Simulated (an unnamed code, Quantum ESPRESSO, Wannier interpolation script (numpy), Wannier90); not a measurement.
# Berry curvature and Hall response of 2H MoI2 monolayer

Aim: the intrinsic anomalous Hall and Nernst conductivities of 2H MoI2 monolayer, and how far they are converged.

Calculated with the unnamed code; PBE with U = 1 eV on Mo, plane waves, spinors with spin–orbit coupling; Wannier interpolation.

Report form: the programs' logs are mostly left out.

### Step 1. The starting structure

The cell holds 3 atoms: 1 Mo and 2 I. Its edges and angles: a = 3.733 Å, b = 3.733 Å, c = 16.790 Å, α = 90.0°, β = 90.0°, γ = 120.0°. own sheet built from covalent radii, 13 A of vacuum; start for a relaxation. Vacuum lies along c.

 

### Step 2. Coarse relaxation

The built sheet is only a guess, so atoms and in-plane cell are relaxed first, cheaply: no spin–orbit coupling and a coarse mesh. The height of the cell is held.

input.yaml

```yaml
crystal:
  lattice:
    - [3.73282, 0.0, 0.0]
    - [-1.86641, 3.232717, 0.0]
    - [0.0, 0.0, 16.79]
  atoms:
    - { symbol: Mo, position: [0.0, 0.0, 0.5], spin: 2.0 }
    - { symbol: I, position: [0.33333333, 0.66666667, 0.6130103] }
    - { symbol: I, position: [0.33333333, 0.66666667, 0.3869897] }
magnetization:
  spin_polarized: true
kpoints:
  mp_grid: { grid: [5, 5, 1] }
scf:
  occupations: { method: fermi_dirac, width: 0.05 }
  max_iter: 100
hamiltonian:
  xc: pbe
  hubbard: { sites: [{ species: Mo, l: d, u_eff: 1.0 }] }
relax:
  adjacent_minimum: "off"
  f_tol: 0.05
  max_steps: 40
  cell: { fix: [c, alpha, beta] }
```

On the command line:

```
$ dft run input.yaml --threads 4 --pin off --max-ram 10240MiB --backend cpu --events-out ev --progress --plain --runs-dir out
```

Elapsed: 12 s, on 4 threads of Arm Neoverse V1, shared host; peak memory 0.55 GiB; 44 s of CPU time.

The steps of the relaxation:

```
step  energy less that of the first step (eV)  largest force component (eV/Å)  pressure (GPa)  volume (Å³)
   1                                   0.0000                          0.4725            0.03       202.61
   2                                  -0.0323                          0.6830            0.83       218.49
   3                                  -0.0831                          0.0313            0.07       214.03
   4                                  -0.0842                          0.0019            0.04       215.46
   5                                  -0.0843                          0.0031            0.01       216.04
  6*                                  -0.0850                          0.0030            0.01       216.04
```

Relaxation steps marked * repeat the geometry before them on a plane-wave basis chosen anew for their cell, so energy and pressure can jump there.

The run keeps the 12 symmetry operations that it works with, so distortions that break them were not tested.

```
cell as run  before  after  change
      a (Å)   3.733  3.855  +3.3 %
      b (Å)   3.733  3.855  +3.3 %
```

The atoms that moved most (Å, along periodic axes as changes of fractional coordinates times the final cell, across vacuum about the mean position):

```
atom     dx     dy      dz  length
  I2  0.000  0.000  -0.111   0.111
  I3  0.000  0.000   0.111   0.111
```

Final coordinates:

```cif
data_structure
_symmetry_space_group_name_H-M 'P 1'
_symmetry_Int_Tables_number 1
_cell_length_a 3.8546
_cell_length_b 3.8546
_cell_length_c 16.7900
_cell_angle_alpha 90.000
_cell_angle_beta 90.000
_cell_angle_gamma 120.000
_cell_volume 216.04
loop_
_atom_site_label
_atom_site_type_symbol
_atom_site_fract_x
_atom_site_fract_y
_atom_site_fract_z
_atom_site_occupancy
Mo1 Mo 0.00000 0.00000 0.50000 1
I2 I 0.33333 0.66667 0.60640 1
I3 I 0.33333 0.66667 0.39360 1
```

### Step 3. Relaxation

A finer mesh and a tighter force limit carry the relaxation on; a new start also renews the basis for the changed cell.

input.yaml, the sections that differ from step 2:

```yaml
crystal:
  lattice:
    - [3.854556191, 0.0, 0.0]
    - [-1.9272780955, 3.3381435817, 0.0]
    - [0.0, 0.0, 16.79]
  atoms:
    - { symbol: Mo, position: [0.0, 0.0, 0.5], spin: 2.0 }
    - { symbol: I, position: [0.3333333333, 0.6666666667, 0.606398599] }
    - { symbol: I, position: [0.3333333333, 0.6666666667, 0.393601401] }
kpoints:
  mp_grid: { grid: [7, 7, 1] }
relax:
  adjacent_minimum: "off"
  f_tol: 0.01
  max_steps: 60
  cell: { fix: [c, alpha, beta] }
# magnetization, scf, hamiltonian: as in step 2
```

The job ended after 7 s (4 threads; peak memory 0.58 GiB; 26 s of CPU time).

Little changed from the start: no atom moved by 0.005 Å and no cell edge by 0.1 %.

The relaxations use PAW potentials, the runs below norm-conserving ones.

### Step 4. SCF on spinors

Without spin–orbit coupling the anomalous Hall conductivity of a collinear magnet vanishes, so the run uses two-component states. It also sets the energy scale for the windows of the Wannier step. With the coupling on, the direction of the moments lowers the symmetry and decides which components may be finite. A path through the zone is solved too, as a test for the model.

Starting order: parallel moments, majority spin along (0.00, 0.00, 1.00).

input.yaml

```yaml
crystal:
  lattice:
    - [3.854556191, 0.0, 0.0]
    - [-1.9272780955, 3.3381435817, 0.0]
    - [0.0, 0.0, 16.79]
  atoms:
    - { symbol: Mo, position: [0.0, 0.0, 0.5], spin: 2.0, spin_axis: [0.0, 0.0, 1.0] }
    - { symbol: I, position: [0.3333333333, 0.6666666667, 0.606398599] }
    - { symbol: I, position: [0.3333333333, 0.6666666667, 0.393601401] }
kpoints:
  mp_grid: { grid: [6, 6, 1] }
  band_path:
    path:
      - [0.0, 0.0, 0.0]
      - [0.5, 0.0, 0.0]
      - [0.3333333333, 0.3333333333, 0.0]
      - [0.0, 0.0, 0.0]
    npoints: 15
scf:
  occupations: { method: fermi_dirac, width: 0.05 }
  n_extra_bands: 10
  max_iter: 120
hamiltonian:
  xc: pbe
  pseudopotentials: { kind: nc_fr }
  hubbard: { sites: [{ species: Mo, l: d, u_eff: 1.0 }] }
magnetization:
  noncollinear: true
  spin_orbit: true
basis:
  ecutwfc: 870.0
output:
  write_bands: true
  eigenvalues: true
checkpoint:
  write: ck
```

It took 79 s on 4 threads; peak memory 2.7 GiB.

This step gave:

* Fermi energy: 1.533 eV
* magnetization: 2.102 μB

Spin moment about the atom, smooth weight 0.5 Å wide by atom:

```
atom  x (μB)  y (μB)  z (μB)  size
 Mo1    0.00    0.00    1.44  1.44
  I2    0.00    0.00    0.02  0.02
  I3    0.00    0.00    0.02  0.02
```

The run ends ferromagnetic, in the typed pattern.

The cutoff lies under the one recommended for these potentials, to save time; total energies need not be converged at it.

### Step 5. Topological invariants

The run restarts from the converged density, follows the filled states over planes of the zone, and reads parities where the symmetry of the state allows it.

input.yaml, the sections that differ from step 4:

```yaml
kpoints:
  mp_grid: { grid: [6, 6, 1] }
checkpoint:
  read: ck
output:
  topological_invariants: true
# crystal, scf, hamiltonian, magnetization, basis: as in step 4
```

It took 78 s on 4 threads; peak memory 2.7 GiB.

Planes of the zone:

```
normal   place                         result
    b3  centre  bands touch or are unresolved
```

The lowest 28 bands and the next ones touch, or come too close for this mesh to tell, so no index of the whole zone is read.

### Step 6. Wannier functions

Hall sums need up to millions of k-points, far too many to solve directly. Wannier functions carry the Hamiltonian from a coarse mesh to any point. States in the frozen window are kept exactly on the mesh, and the wide outer window gives the s and p orbitals states to project on.

Trial orbitals: Mo 5s, Mo 4d, I 5s and I 5p (28 spinor functions). The windows are counted from the Fermi energy of the run before: outer to 10.0 eV above it, frozen to 2.1 eV.

input.yaml: that of step 5 with these lines changed.

```diff
@@ -26,3 +26,12 @@
   read: ck
+  post_process_only: true
 output:
-  topological_invariants: true
+  wannier:
+    kmesh: [4, 4, 1]
+    projections:
+      - { species: Mo, l: s, shell: 5 }
+      - { species: Mo, l: d, shell: 4 }
+      - { species: I, l: s, shell: 5 }
+      - { species: I, l: p, shell: 5 }
+    seedname: w
+    disentanglement: { window: [-13.5, 11.53], frozen_window: [-13.5, 3.62] }
```

Run time: 2.1 min. Hardware: 4 threads; peak memory 2.6 GiB; 8.1 min of CPU time.

The run warns that some states missed the solver's threshold; the test on the path below shows whether that reached the model.

The run wrote the overlaps, projections and energies for the next step.

### Step 7. Berry-phase sums

The Berry curvature peaks sharply where spin–orbit coupling splits states near the Fermi energy, so the sum is repeated on finer meshes, and a temperature smooths the occupation step.

A script picks the subspace from the projections, lowers the spread by a short descent, and takes spin and orbital operators from the orthonormalised projections. Pairs of states closer than 0.02 eV are damped in the spin and orbital sums (the key broadening serves the optics alone). Meshes are rounded to multiples of the Wannier mesh, and the results are averaged over the point group, which imposes its zeros and equalities. The tops of the windows are set anew from the energies on the Wannier mesh. The cell holds 16.8 Å along the normal, vacuum included. Logs give S/cm of that cell; tables and results give the sheet's conductance, and components with a current or field along the normal have no meaning. The axis is that of the majority spin, which the programs print as a positive magnetization.

berry.in

```
seed = w
model = projections
fermi_energy = 1.53322
temperature = 300
threads = 4
electrons = 20
moments = -0.000 0.000 1.437  -0.000 -0.000 0.024  -0.000 0.000 0.024
meshes = 48 48 1  104 104 1  156 156 1
reduce_mesh = true
outer_window = -13.5 11.06
frozen_window = -13.5 3.87
subspace_iterations = 15
spread_steps = 150
start = atomic
broadening = 0.1
plane = -0.5 -0.5 -0.0  1 0 0  0 1 0
plane_points = 61
node_window = 0.2
node_mesh = 14
tight_binding_limit = true
bands_file = bands.tsv
path = 0 0 0  0.5 0 0  0.33333333 0.33333333 0  0 0 0
check_window = 1.5
```

On the command line:

```
$ python berry.py berry.in
```

Run time: 9.7 s. Hardware: 4 threads; peak memory 0.13 GiB.

The model follows the run's bands within 1.5 eV of the Fermi energy to 35 meV r.m.s. and 126 meV at worst, inside the 50 and 400 meV that were set as limits.

Wannier model against the run's bands. Electronic bands along the path, in eV, zero at the Fermi level of the self-consistent run; # counts the bands kept:

```
          point    #13    #14    #15    #16   #17   #18   #19   #20
              Γ  -1.82  -0.51  -0.20  -0.07  0.16  0.35  0.74  1.03
0.53 of the way  -2.30  -0.73  -0.59  -0.50  0.29  0.81  1.04  1.10
              M  -2.25  -0.88  -0.80  -0.56  0.98  1.12  1.38  1.56
0.47 of the way  -2.06  -0.85  -0.52  -0.42  0.85  1.04  1.20  1.64
              K  -1.65  -1.21  -0.10   0.20  0.46  0.77  1.25  1.50
0.47 of the way  -2.30  -0.69  -0.64  -0.56  0.31  0.93  0.96  1.06
              Γ  -1.82  -0.51  -0.20  -0.07  0.16  0.35  0.74  1.03
```

The same for DFT:

```
point    #13    #14    #15    #16   #17   #18   #19   #20
    Γ  -1.82  -0.51  -0.20  -0.07  0.16  0.35  0.74  1.03
    M  -2.25  -0.88  -0.80  -0.56  0.98  1.12  1.38  1.56
    K  -1.73  -1.23  -0.01   0.07  0.41  0.69  1.31  1.38
    Γ  -1.82  -0.51  -0.20  -0.07  0.16  0.35  0.74  1.03
```

On the meshes from coarse to fine the Hall conductance at 300 K reads -0.497, -0.586 and -0.600 e²/h. The last step changes it by about 2 %.

On the meshes from coarse to fine the spin Hall component z:xy at 300 K reads 0.040, 0.060 and 0.060 (hbar/e) e²/h. The value is small.

T = 300 K, mesh [156, 156, 1]. The anomalous Hall conductivity, xy by shift of the Fermi energy, zero at the neutral filling:

```
shift of the Fermi energy (eV)  anomalous Hall conductivity, xy (e²/h)
                         -1.50                                   0.003
                         -1.40                                   0.003
                         -1.30                                   0.003
                         -1.20                                   0.029
                         -1.10                                   0.063
                         -1.00                                   0.064
                         -0.90                                   0.042
                         -0.80                                   0.035
                         -0.65                                   0.133
                         -0.55                                  -0.641
                         -0.45                                  -0.243
                         -0.35                                  -0.171
                         -0.25                                  -0.216
                         -0.15                                  -0.262
                         -0.05                                  -0.456
                          0.00                                    -0.6
                          0.05                                  -0.672
                          0.15                                  -0.928
                          0.25                                   -1.14
                          0.35                                    -1.1
                          0.45                                  -0.717
                          0.55                                  -0.586
                          0.65                                   -0.46
                          0.80                                  -0.524
                          0.90                                  -0.414
                          1.00                                   -0.13
                          1.10                                    1.55
                          1.20                                    1.64
                          1.30                                    1.27
                          1.40                                   0.086
                          1.50                                   0.251
```

T = 300 K, mesh [156, 156, 1]. Table of spin Hall conductivity, z:xy by shift of the Fermi energy, zero at the neutral filling:

```
shift of the Fermi energy (eV)  spin Hall conductivity, z:xy ((hbar/e) e²/h)
                         -1.50                                         0.016
                         -1.35                                         0.016
                         -1.20                                         0.003
                         -1.05                                        -0.016
                         -0.95                                        -0.015
                         -0.80                                        -0.037
                         -0.65                                        -0.143
                         -0.50                                          0.11
                         -0.35                                             0
                         -0.20                                         0.002
                         -0.05                                         0.013
                          0.00                                          0.06
                          0.05                                         0.093
                          0.20                                         0.107
                          0.35                                         0.176
                          0.50                                         0.172
                          0.65                                         0.025
                          0.80                                         0.183
                          0.95                                         0.658
                          1.05                                          0.54
                          1.20                                         0.282
                          1.35                                         0.299
                          1.50                                          0.11
```

Sign(Ω) log10(1 + |Ω|/Å²), Ω along z of the filled states over k along [1.0, 0.0, 0.0] and k along [0.0, 1.0, 0.0].

Ten even steps from '_' (-0.50) to '@' (1.14), each cell a mean:
```
--::......______________....--====++++************++++++====
==----::....____________..::--====++++****########****++++==
++====--::..____________..::--====++++****##@@####%%##**++++
++++====--::..__________....--====++++++**##@@++==++%%##**++
++++++++====::..__________..::====++++++****##%%++==##%%****
**++++++++++==--..________..::====++++++++****##%%%%%%##****
**++******++++==--::..__..::::==++++++++++++++****######****
++++++******++++==----##****++====++++****++++++++++****++++
++++++++++++++++++====@@%%%%@@**==++++++**++++++++++++++++++
======++++++++++====++@@##%%%%@@%%++++++++++++++============
================----==@@%%**::==@@@@**======================
::::::::::::::::::..--%%%%%%==::**@@@@##------::::::::::::::
................____..--**%%%%%%%%@@@@##--..................
............____________..**%%%%%%%%%%##--______________....
__________________________..----========--....______________
__________________________..::====++++++==--::..____________
______....______________....::==++++++++++==--::..__________
______::==--..__________....::====++++**++++====::....______
______..------..______....::--====++++++**++++====--::......
..______..::::..________..::--====++++++++++++++====--::::..
......__________________....--====++++++++++++++++++==----::
::......________________....--====++++++********++++++====--
```
Columns: k along [1.0, 0.0, 0.0] from -0.5 to 0.5; rows upwards: k along [0.0, 1.0, 0.0] from -0.5 to 0.5.

### Step 8. Another try

One choice of the model is changed to see whether the results hang on it: no averaging over the point group.

berry.in

```
seed = w
model = projections
fermi_energy = 1.53322
temperature = 300
threads = 4
electrons = 20
moments = -0.000 0.000 1.437  -0.000 -0.000 0.024  -0.000 0.000 0.024
meshes = 48 48 1
outer_window = -13.5 11.06
frozen_window = -13.5 3.87
subspace_iterations = 15
spread_steps = 150
start = atomic
broadening = 0.1
symmetrise = false
reduce_mesh = false
bands_file = bands.tsv
path = 0 0 0  0.5 0 0  0.33333333 0.33333333 0  0 0 0
check_window = 1.5
```

On the command line:

```
$ python berry.py berry.in
```

Wall time 4.5 s (4 threads); peak memory 0.1 GiB; 9 s of CPU time.

Read from the output:

```
gauge-invariant spread                             : 42.45 Å²
miss along the path near the Fermi energy, r.m.s.  : 0.03537 eV
miss along the path near the Fermi energy, largest : 0.1258 eV
total spread                                       : 50.79 Å²
```

On the same mesh the Hall value goes from -0.497 to -0.494 e²/h, a change of 0.78 %, so on this mesh it hardly hangs on this choice. The Nernst value goes from 0.77 to 0.79 nA/K.

### Step 9. A variant

One choice of the model is changed to see whether the results hang on it: neither subspace iterations nor spread descent (projections alone).

berry.in

```
seed = w
model = projections
fermi_energy = 1.53322
temperature = 300
threads = 4
electrons = 20
moments = -0.000 0.000 1.437  -0.000 -0.000 0.024  -0.000 0.000 0.024
meshes = 48 48 1  104 104 1
reduce_mesh = true
outer_window = -13.5 11.06
frozen_window = -13.5 3.87
start = atomic
broadening = 0.1
spread_steps = 0
subspace_iterations = 0
bands_file = bands.tsv
path = 0 0 0  0.5 0 0  0.33333333 0.33333333 0  0 0 0
check_window = 1.5
```

On the command line:

```
$ python berry.py berry.in
```

Elapsed: 2.8 s, on 4 threads; peak memory 0.1 GiB.

This step gave:

```
gauge-invariant spread                             : 43.21 Å²
miss along the path near the Fermi energy, r.m.s.  : 0.03573 eV
miss along the path near the Fermi energy, largest : 0.1416 eV
total spread                                       : 57.75 Å²
```

On the same mesh the Hall value goes from -0.586 to -0.516 e²/h, a change of 12 %. The Nernst value goes from 0.53 to 0.92 nA/K.

### Step 10. A check by hand

The log gives -138.4 S/cm for a cell 16.79 Å high. A sheet's conductance is that value times the height: -138.4 S/cm × 16.79×10⁻⁸ cm = -2.323×10⁻⁵ S. One quantum is e²/h = 3.874×10⁻⁵ S, so the sheet carries -0.600 e²/h, whatever the vacuum.

### Step 11. Outcome

| Property | Result |
| --- | --- |
| state | ferromagnetic |
| anomalous Hall conductivity at 300 K, σ_xy | -0.6 e²/h |
| anomalous Nernst conductivity at 300 K | 0.51 nA/K, in doubt |
| spin Hall conductivity z:xy (spin:current,field) at 300 K | 0.06 (hbar/e) e²/h |
| Wannier functions | 28, miss along the path 35 meV r.m.s. near the Fermi energy |

At 300 K the intrinsic Hall conductivity of the sheet is -0.6 e²/h. The spin Hall conductivity z:xy is 0.06 (hbar/e) e²/h. In doubt: the Nernst value (on a common mesh the model from a second program gives 1.01 against 0.514 for one component). A shift of the Fermi energy by ±0.1 eV moves the largest component between -0.792 and -0.309 e²/h, so doping, disorder or another functional can change it much. Leaving out the off-diagonal position elements (the tight-binding limit) moves the Hall vector by 0.97 %. The curvature on the map reaches about 51 Å². In the results only the spin Hall component with the spin along the moments is given; where spin–orbit splittings are small, it also hangs on the damping of close pairs (0.02 eV here). Only the intrinsic part is computed; wherever there are carriers, scattering adds side-jump and skew parts of either sign. The typed magnetic state was kept; it was not shown to be the lowest, and a real sample may order otherwise.

[Logs and program files are shortened in this print: banners, set-up blocks, solver, clock and traceback lines can be left out without a mark of their own.]

[Logs are printed without paths, hosts, clocks, repeated set-up lines and the standing remarks that a program may print on its own settings, such as how far it seeks lower states.]

[Hosts, paths, dates, database ids (printed as entryN), source tags and the programs' standing remarks are cut or masked in the printed files.]

[Where a cell is said to come from a database of computed structures, the database is the Materials Project.]

[Lattice constants of own cells that a recipe calls measured were typed without a cited source.]

[This study's Quantum ESPRESSO runs used version 7.5.]
